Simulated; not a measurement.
# Phonon-limited resistivity of MnS (Fm-3m), part 3 of 5

Aim: how strongly do electrons couple to phonons in MnS (Fm-3m), and what resistivity does that give?

DFT PBE, scalar-relativistic, plane waves, PAW.

So far, resistivity at 300 K (μΩ cm): step 4 (electron–phonon run: q 2×2×2, k 6×6×6, scattering 8×8×8) 21.6. Also log mean phonon energy ħω_log, spin up (meV): step 4 17.8. The relaxed cell has a = 5.117 Å (conventional setting).

**5. Coupling and resistivity: q 2×2×2, k 8×8×8, scattering 12×12×12**

The next rung changes the k mesh of the density and its response; the scattering mesh, which samples the Fermi surface.

The input, input.yaml:

```yaml
crystal:
  lattice:
    - [0.0, 2.5585745009, 2.5585745009]
    - [2.5585745009, 0.0, 2.5585745009]
    - [2.5585745009, 2.5585745009, 0.0]
  atoms:
    - { symbol: Mn, position: [0.0, 0.0, 0.0], spin: 4.5 }
    - { symbol: S, position: [0.5, 0.5, 0.5], spin: 0.16 }
kpoints:
  mp_grid: { grid: [8, 8, 8] }
hamiltonian:
  xc: pbe
scf:
  occupations: { method: gaussian, width: 0.15 }
output:
  eigenvalues: true
  populations: true
magnetization:
  spin_polarized: true
phonons:
  method: dfpt
  qmesh: [2, 2, 2]
  temperatures: { t_max: 1000, t_step: 50 }
  qpath:
    path:
      - [[0.0, 0.0, 0.0], [0.5, 0.0, 0.5], [0.625, 0.25, 0.625]]
      - [[0.375, 0.375, 0.75], [0.0, 0.0, 0.0], [0.5, 0.5, 0.5], [0.5, 0.25, 0.75], [0.5, 0.0, 0.5]]
    npoints: 10
  electrical_resistivity:
    mesh: [12, 12, 12]
    temperatures: [20.0, 50.0, 77.0, 100.0, 150.0, 200.0, 300.0, 400.0, 600.0, 800.0]
```

Launch:

```sh
$ dft run input.yaml --threads 4 --pin off --max-ram 10240MiB --backend cpu --events-out ev --progress --plain --runs-dir out
```

Numbers of over 12 decimals in the logs are rounded to 6 here.

The log of the run:

```text
[...]
Crystal: 2 atoms, lattice volume = 33.498 Å³
Basis set: ecut = 420 eV, 645 PW (Γ), exchange–correlation on 50×50×50 points (8 copies of the dense FFT grid, shifted against one another)
Bands: 17, of which v1, the nominal top of the filled ones, is band 11 counted from 1 (10 counted from 0)
Symmetry: 48 space group operations
[...]
k-points: 29 of 512
[...]
Starting moments: Σ|m| = 4.66 μB on 2 of 2 sites
[...]
SCF 1 converged in 10 iterations: F = -4801.851208 eV  dr2 = 4.85e-8
[...]
SCF iter   6: F=-4801.851208 eV  HF=-4801.851208 eV  |F-HF|=0.00e0  |Δ(HF+E_count)|=  2.82e-11  Δρ=3.10e-8 (↑3.10e-8 ↓2.69e-8)  dr2=8.44e-13  dr2_m=3.14e-14  M=4.601 μB ∫|m|=4.601 μB  ethr=1.00e-12  ⟨swp⟩=3.3  Hψ=3465  notcnv=0
SCF 2 converged in 6 iterations: F = -4801.851208 eV  dr2 = 8.44e-13
[...]
SCF iter   3: F=-4801.851208 eV  HF=-4801.851208 eV  |F-HF|=0.00e0  |Δ(HF+E_count)|=  9.09e-13  Δρ=6.23e-8 (↑6.23e-8 ↓1.54e-8)  dr2=1.26e-12  dr2_m=1.90e-13  M=4.601 μB ∫|m|=4.601 μB  ethr=1.00e-12  ⟨swp⟩=1.0  Hψ=2210  notcnv=0
SCF 3 converged in 3 iterations: F = -4801.851208 eV  dr2 = 1.26e-12
[...]
SCF iter   6: F=-4801.851208 eV  HF=-4801.851208 eV  |F-HF|=9.09e-13  |Δ(HF+E_count)|=  2.82e-11  Δρ=3.07e-8 (↑3.07e-8 ↓2.70e-8)  dr2=8.50e-13  dr2_m=3.00e-14  M=4.601 μB ∫|m|=4.601 μB  ethr=1.00e-12  ⟨swp⟩=1.1  Hψ=2210  notcnv=0
SCF 4 converged in 6 iterations: F = -4801.851208 eV  dr2 = 8.50e-13
[...]
SCF converged after 6 iterations
Magnetization: 4.6008 μB (12.8004 up, 8.1996 down)
Absolute magnetization: 4.6009 μB (∫|ρ↑−ρ↓|, with the PAW one-centre terms)
[...]
Per-site moments (μB) at R_I (Å): [(4.099947, 1.055412), (0.141040, 1.055412)]
Free energy (F): -4801.851208 eV
[...]
Internal energy: -4801.842117 eV  (E = F + TS)
E sigma→0 (E₀):  -4801.846663 eV
Entropy (-TS):   -0.009092 eV (-4.546 meV/atom)
Fermi energy:    11.125535 eV
[...]
--- Band table (eV; the first three rows and the last of 58) ---
  k-point 0 ↑: bands = [... 7 lower, 7.7416, 7.8471, 7.8471, 9.1790, 9.1790, 9.1790, 13.2311, 19.7350, ... 2 higher]
  k-point 1 ↑: bands = [... 7 lower, 7.3457, 7.8363, 7.8363, 8.6900, 9.7519, 9.7519, 14.1492, 18.6472, ... 2 higher]
  k-point 2 ↑: bands = [... 7 lower, 6.6822, 8.0326, 8.0326, 8.5456, 10.6542, 10.6542, 14.9285, 18.2893, ... 2 higher]
  k-point 28 ↓: bands = [... 7 lower, 6.7326, 12.0803, 12.0803, 12.3134, 12.6452, 12.6531, 17.0871, 19.0140, ... 2 higher]
[...]
ASR residual: 3.746e-5 → 0.000e0 eV/Å²; symmetrization residual: 4.016e-8 eV/Å²
  ASR residual per site (eV/Å²): 3.75e-5 4.92e-6
  Γ frequencies (cm⁻¹): 0.00 0.00 0.00 214.81 214.81 214.81
--- Phonons (arbitrary-q DFPT): 3 irreducible q on the 2×2×2 mesh ---
[...]
interpolated dispersion: 62 rows × 6 modes
[...]
--- Electrical resistivity: potentials and phonons of a 2×2×2 supercell ---
[...]
at the Fermi level of each mesh (of a tensor a third of its trace):
[...]
12×12×12     up              0.5196              3.9098    0.4314    0.4854          17.516
       12×12×12   down              0.4697              2.9522    0.3297    0.4096          18.909
          6×6×6     up              0.3862              3.3600    0.3278    0.3890          18.113
          6×6×6   down              0.4505              2.8055    0.3116    0.3933          19.308
          3×3×3     up              0.3083              3.5138    0.4019    0.5740          18.171
          3×3×3   down              0.3144              2.1996    0.1423    0.1785          19.375
  resistivity on the deck's mesh, µΩ·cm:
[...]
20.00     1.1244e-2              no     1.1244e-2     1.1244e-2     1.1244e-2       2.3295e-2         1.4545e-2
     50.00     7.0241e-1             yes     7.0241e-1     7.0241e-1     7.0241e-1       9.9442e-1         7.2441e-1
     77.00      2.4200e0              no      2.4200e0      2.4200e0      2.4200e0        2.9128e0          2.3149e0
    100.00      4.3411e0              no      4.3411e0      4.3411e0      4.3411e0        4.8514e0          3.9961e0
    150.00      8.7993e0              no      8.7993e0      8.7993e0      8.7993e0        9.2020e0          7.8218e0
    200.00      1.3100e1              no      1.3100e1      1.3100e1      1.3100e1        1.3445e1          1.1521e1
    300.00      2.1227e1              no      2.1227e1      2.1227e1      2.1227e1        2.1624e1          1.8556e1
    400.00      2.9057e1              no      2.9057e1      2.9057e1      2.9057e1        2.9618e1          2.5356e1
    600.00      4.4429e1              no      4.4429e1      4.4429e1      4.4429e1        4.5578e1          3.8738e1
    800.00      5.9726e1              no      5.9726e1      5.9726e1      5.9726e1        6.1867e1          5.2080e1
[...]
vibrations of 8 cells: unjudged by the run; compare a larger repeat
[...]
--- Löwdin populations: 2 sites ---
  site symbol       q [e]    m [muB]
     0     Mn     14.0323     4.3448
     1      S      6.8091     0.2198
  spilling = 0.007555 (of n_electrons = 21.000000)
```

Elapsed: 41 s, on 4 threads of Arm Neoverse V2, shared host; peak memory 0.74 GiB; 2.5 min of CPU time.

Numbers from this step:

- magnetization: 4.601 μB
- absolute magnetization: 4.601 μB
- site moments: 4.100, 0.1410 μB
- zero point energy: 0.06461 eV/cell
- highest frequency, solved or plainly interpolated: 274 cm⁻¹
- Debye temperature (second moment): 342 K
- resistivity at 300 K: 21.23 μΩ cm
- resistivity times mean free path: 11.72, 11.72, 11.72 × 10⁻¹⁶ Ω m² (xx, yy, zz)
- coupling λ by branch: 0.0652, 0.0783, 0.0962, 0.0615, 0.038, 0.0439 (branches by rank of frequency)
- coupling constant λ, spin up: 0.4314
- coupling constant λ, spin down: 0.3297
- log mean phonon energy ħω_log, spin up: 17.52 meV
- log mean phonon energy ħω_log, spin down: 18.91 meV
- density of states at the Fermi level, spin up: 0.5196 states/eV a spin and cell
- density of states at the Fermi level, spin down: 0.4697 states/eV a spin and cell
- transport coupling constant λ_tr, spin up: 0.4854, 0.4854, 0.4854 (xx, yy, zz)

One curve a spin channel. Table of Eliashberg function α²F by phonon energy:

```tsv
phonon energy (meV)	α²F up	α²F tr up	α²F down	α²F tr down
2	2.0e-4	1.0e-4	1.0e-4	0
4	0.00389	0.00147	0.00101	1.6e-4
6	0.00978	0.00740	0.00295	9.2e-4
8	0.0229	0.0234	0.00888	0.00409
10	0.0426	0.0476	0.0216	0.0161
12	0.208	0.166	0.0681	0.0604
14	0.438	0.367	0.186	0.201
16	0.0758	0.0750	0.0984	0.114
18	0.0826	0.0836	0.244	0.371
20	0.0713	0.0950	0.219	0.354
22	0.0231	0.0401	0.0290	0.0475
24	0.158	0.245	0.110	0.134
26	0.237	0.328	0.154	0.179
28	0.290	0.365	0.149	0.144
30	0.312	0.438	0.201	0.195
32	0.246	0.334	0.151	0.175
```

By its own test the run is not converged in the mesh. λ = 0.383 and 21.2 μΩ cm at 300 K, against 0.362 and 21.6 in the run with q 2×2×2, k 6×6×6, scattering 8×8×8 (+5.7 % and -1.8 %). The run's own test puts 8 % between its two finest meshes on the component of the resistivity at 300 K that moves most, more than that change. By the run's own test λ of one spin channel moves by 24 % between its two finest scattering meshes.

**6. Electron–phonon run: cutoff 700 eV**

The cutoff alone departs from the run on q 2×2×2, k 6×6×6, scattering 8×8×8.

Edit input.yaml of step 5 so:

```diff
@@ -9,3 +9,3 @@
 kpoints:
-  mp_grid: { grid: [8, 8, 8] }
+  mp_grid: { grid: [6, 6, 6] }
 hamiltonian:
@@ -17,2 +17,4 @@
   populations: true
+basis:
+  ecutwfc: 700.0
 magnetization:
@@ -29,3 +31,4 @@
   electrical_resistivity:
-    mesh: [12, 12, 12]
+    mesh: [8, 8, 8]
     temperatures: [20.0, 50.0, 77.0, 100.0, 150.0, 200.0, 300.0, 400.0, 600.0, 800.0]
+  electron_occupations: "off"
```

A higher cutoff as a rule lowers the total energy; the question is whether the property still moves.

The log of the run:

```text
[...]
Crystal: 2 atoms, lattice volume = 33.498 Å³
Basis set: ecut = 700 eV, 1411 PW (Γ), exchange–correlation on 64×64×64 points (8 copies of the dense FFT grid, shifted against one another)
Bands: 17, of which v1, the nominal top of the filled ones, is band 11 counted from 1 (10 counted from 0)
Symmetry: 48 space group operations
[...]
k-points: 16 of 216
[...]
Starting moments: Σ|m| = 4.66 μB on 2 of 2 sites
[...]
SCF 1 converged in 10 iterations: F = -4801.868726 eV  dr2 = 4.47e-10
[...]
SCF iter   5: F=-4801.868726 eV  HF=-4801.868726 eV  |F-HF|=9.09e-13  |Δ(HF+E_count)|=  7.28e-12  Δρ=3.98e-8 (↑3.98e-8 ↓1.53e-8)  dr2=1.40e-13  dr2_m=2.11e-13  M=4.531 μB ∫|m|=4.531 μB  ethr=1.00e-12  ⟨swp⟩=3.5  Hψ=1817  notcnv=0
SCF 2 converged in 5 iterations: F = -4801.868726 eV  dr2 = 1.40e-13
[...]
SCF iter   3: F=-4801.868726 eV  HF=-4801.868726 eV  |F-HF|=9.09e-13  |Δ(HF+E_count)|=  1.82e-12  Δρ=5.76e-8 (↑5.76e-8 ↓1.62e-8)  dr2=4.50e-13  dr2_m=3.27e-13  M=4.531 μB ∫|m|=4.531 μB  ethr=1.00e-12  ⟨swp⟩=1.1  Hψ=1224  notcnv=0
SCF 3 converged in 3 iterations: F = -4801.868726 eV  dr2 = 4.50e-13
[...]
SCF iter   5: F=-4801.868726 eV  HF=-4801.868726 eV  |F-HF|=9.09e-13  |Δ(HF+E_count)|=  7.28e-12  Δρ=3.92e-8 (↑3.92e-8 ↓1.54e-8)  dr2=1.29e-13  dr2_m=2.08e-13  M=4.531 μB ∫|m|=4.531 μB  ethr=1.00e-12  ⟨swp⟩=1.1  Hψ=1222  notcnv=0
SCF 4 converged in 5 iterations: F = -4801.868726 eV  dr2 = 1.29e-13
[...]
SCF converged after 5 iterations
Magnetization: 4.5312 μB (12.7656 up, 8.2344 down)
Absolute magnetization: 4.5314 μB (∫|ρ↑−ρ↓|, with the PAW one-centre terms)
[...]
Per-site moments (μB) at R_I (Å): [(4.060974, 1.055412), (0.123305, 1.055412)]
Free energy (F): -4801.868726 eV
[...]
Internal energy: -4801.858179 eV  (E = F + TS)
E sigma→0 (E₀):  -4801.863453 eV
Entropy (-TS):   -0.010547 eV (-5.274 meV/atom)
Fermi energy:    11.176601 eV
[...]
--- Band table (eV; the first three rows and the last of 32) ---
  k-point 0 ↑: bands = [... 7 lower, 7.7708, 7.8734, 7.8734, 9.1660, 9.1660, 9.1660, 13.2316, 19.7389, ... 2 higher]
  k-point 1 ↑: bands = [... 7 lower, 7.1268, 7.9213, 7.9213, 8.5949, 10.0514, 10.0514, 14.5755, 18.3013, ... 2 higher]
  k-point 2 ↑: bands = [... 7 lower, 6.3611, 8.2111, 8.2111, 8.6395, 11.1944, 11.1944, 14.5720, 17.4175, ... 2 higher]
  k-point 15 ↓: bands = [... 7 lower, 6.9253, 11.3633, 12.2230, 12.4601, 12.6420, 12.6856, 15.6594, 18.4469, ... 2 higher]
[...]
ASR residual: 1.127e-5 → 0.000e0 eV/Å²; symmetrization residual: 2.795e-11 eV/Å²
  ASR residual per site (eV/Å²): 1.13e-5 4.76e-6
  Γ frequencies (cm⁻¹): 0.00 0.00 0.00 215.69 215.69 215.69
--- Phonons (arbitrary-q DFPT): 3 irreducible q on the 2×2×2 mesh ---
[...]
interpolated dispersion: 62 rows × 6 modes
[...]
--- Electrical resistivity: potentials and phonons of a 2×2×2 supercell ---
[...]
at the Fermi level of each mesh (of a tensor a third of its trace):
[...]
8×8×8     up              0.4641              3.7798    0.3936    0.4565          17.778
          8×8×8   down              0.4700              2.9110    0.3301    0.4102          18.625
          4×4×4     up              0.3494              2.7208    0.2239    0.3596          18.294
          4×4×4   down              0.4153              2.4983    0.2460    0.3079          18.891
  resistivity on the deck's mesh, µΩ·cm:
[...]
20.00     1.2143e-2              no     1.2143e-2     1.2143e-2     1.2143e-2       2.4793e-2         1.4529e-2
     50.00     7.0735e-1              no     7.0736e-1     7.0736e-1     7.0735e-1       9.9957e-1         7.2452e-1
     77.00      2.4411e0              no      2.4411e0      2.4411e0      2.4411e0        2.9416e0          2.3237e0
    100.00      4.3886e0              no      4.3886e0      4.3886e0      4.3885e0        4.9098e0          4.0226e0
    150.00      8.9155e0              no      8.9155e0      8.9155e0      8.9155e0        9.3358e0          7.8984e0
    200.00      1.3296e1              no      1.3296e1      1.3296e1      1.3296e1        1.3666e1          1.1659e1
    300.00      2.1621e1              no      2.1621e1      2.1621e1      2.1621e1        2.2063e1          1.8850e1
    400.00      2.9697e1              no      2.9697e1      2.9697e1      2.9697e1        3.0337e1          2.5849e1
    600.00      4.5671e1              no      4.5671e1      4.5671e1      4.5671e1        4.7019e1          3.9718e1
    800.00      6.1666e1              no      6.1666e1      6.1667e1      6.1666e1        6.4203e1          5.3618e1
[...]
vibrations of 8 cells: unjudged by the run; compare a larger repeat
[...]
--- Löwdin populations: 2 sites ---
  site symbol       q [e]    m [muB]
     0     Mn     14.0465     4.3022
     1      S      6.7934     0.1967
  spilling = 0.007623 (of n_electrons = 21.000000)
```

Wall time 33 s (4 threads); peak memory 0.89 GiB; 2 min of CPU time.

Numbers from this step:

| Item | Value |
| --- | --- |
| magnetization | 4.531 μB |
| absolute magnetization | 4.531 μB |
| site moments | 4.061, 0.1233 μB |
| zero point energy | 0.06405 eV/cell |
| highest frequency, solved or plainly interpolated | 273.8 cm⁻¹ |
| Debye temperature (second moment) | 339 K |
| resistivity at 300 K | 21.62 μΩ cm |
| resistivity times mean free path | 12.58, 12.58, 12.58 × 10⁻¹⁶ Ω m² (xx, yy, zz) |
| coupling λ by branch | 0.0582, 0.0699, 0.0967, 0.0607, 0.0339, 0.0423 (branches by rank of frequency) |
| coupling constant λ, spin up | 0.3936 |
| coupling constant λ, spin down | 0.3301 |
| log mean phonon energy ħω_log, spin up | 17.78 meV |
| log mean phonon energy ħω_log, spin down | 18.62 meV |
| density of states at the Fermi level, spin up | 0.4641 states/eV a spin and cell |
| density of states at the Fermi level, spin down | 0.47 states/eV a spin and cell |
| transport coupling constant λ_tr, spin up | 0.4565, 0.4565, 0.4565 (xx, yy, zz) |

Some points of the scattering mesh along the symmetry lines, up to three branches each (those of largest λ), at most 39 rows; the frequencies are those of the scattering step, which can differ from the solved and plainly interpolated ones; single rows converge slowly. Mode couplings:

```tsv
q1	q2	q3	branch	ħω (meV)	λ_q	half width (meV)
0.25	0	0.25	1	9.3	0.0392	0.00498
0.25	0	0.25	3	17.5	0.177	0.0797
0.25	0	0.25	4	26.98	0.0726	0.0776
0.5	0	0.5	1	11.4	0.123	0.0234
0.5	0	0.5	2	11.4	0.123	0.0234
0.5	0	0.5	3	14.67	0.198	0.0627
0.375	0.375	0.75	1	12.86	0.0788	0.0191
0.375	0.375	0.75	3	17.17	0.121	0.0523
0.375	0.375	0.75	5	30.56	0.0828	0.113
0.125	0.125	0.25	2	8.16	0.17	0.0165
0.125	0.125	0.25	3	14.67	0.173	0.0546
0.125	0.125	0.25	6	28.17	0.151	0.175
0.25	0.25	0.25	1	9.45	0.118	0.0155
0.25	0.25	0.25	3	17.58	0.124	0.0562
0.25	0.25	0.25	6	30.03	0.136	0.18
0.5	0.5	0.5	3	19.83	0.0477	0.0275
0.5	0.5	0.5	4	19.83	0.0477	0.0275
0.5	0.5	0.5	5	24.74	0.044	0.0395
0.5	0.25	0.75	1	14.33	0.094	0.0283
0.5	0.25	0.75	2	14.33	0.094	0.0283
0.5	0.25	0.75	3	17.6	0.0792	0.036
0.5	0	0.5	1	11.4	0.123	0.0234
0.5	0	0.5	2	11.4	0.123	0.0234
0.5	0	0.5	3	14.67	0.198	0.0627
```

By its own test the run is not converged in the mesh. λ = 0.362 and 21.6 μΩ cm at 300 K, against 0.362 and 21.6 in the run with q 2×2×2, k 6×6×6, scattering 8×8×8 (-0.2 % and +0.0 %). By the run's own test λ of one spin channel moves by 43 % between its two finest scattering meshes.

[end of part 3 of 5]

[Logs are printed without paths, hosts, clocks, repeated set-up lines and the standing remarks that a program may print on its own settings, such as how far it seeks lower states.]

[Hosts, paths, dates, database ids (printed as entryN), source tags and the programs' standing remarks are cut or masked in the printed files.]
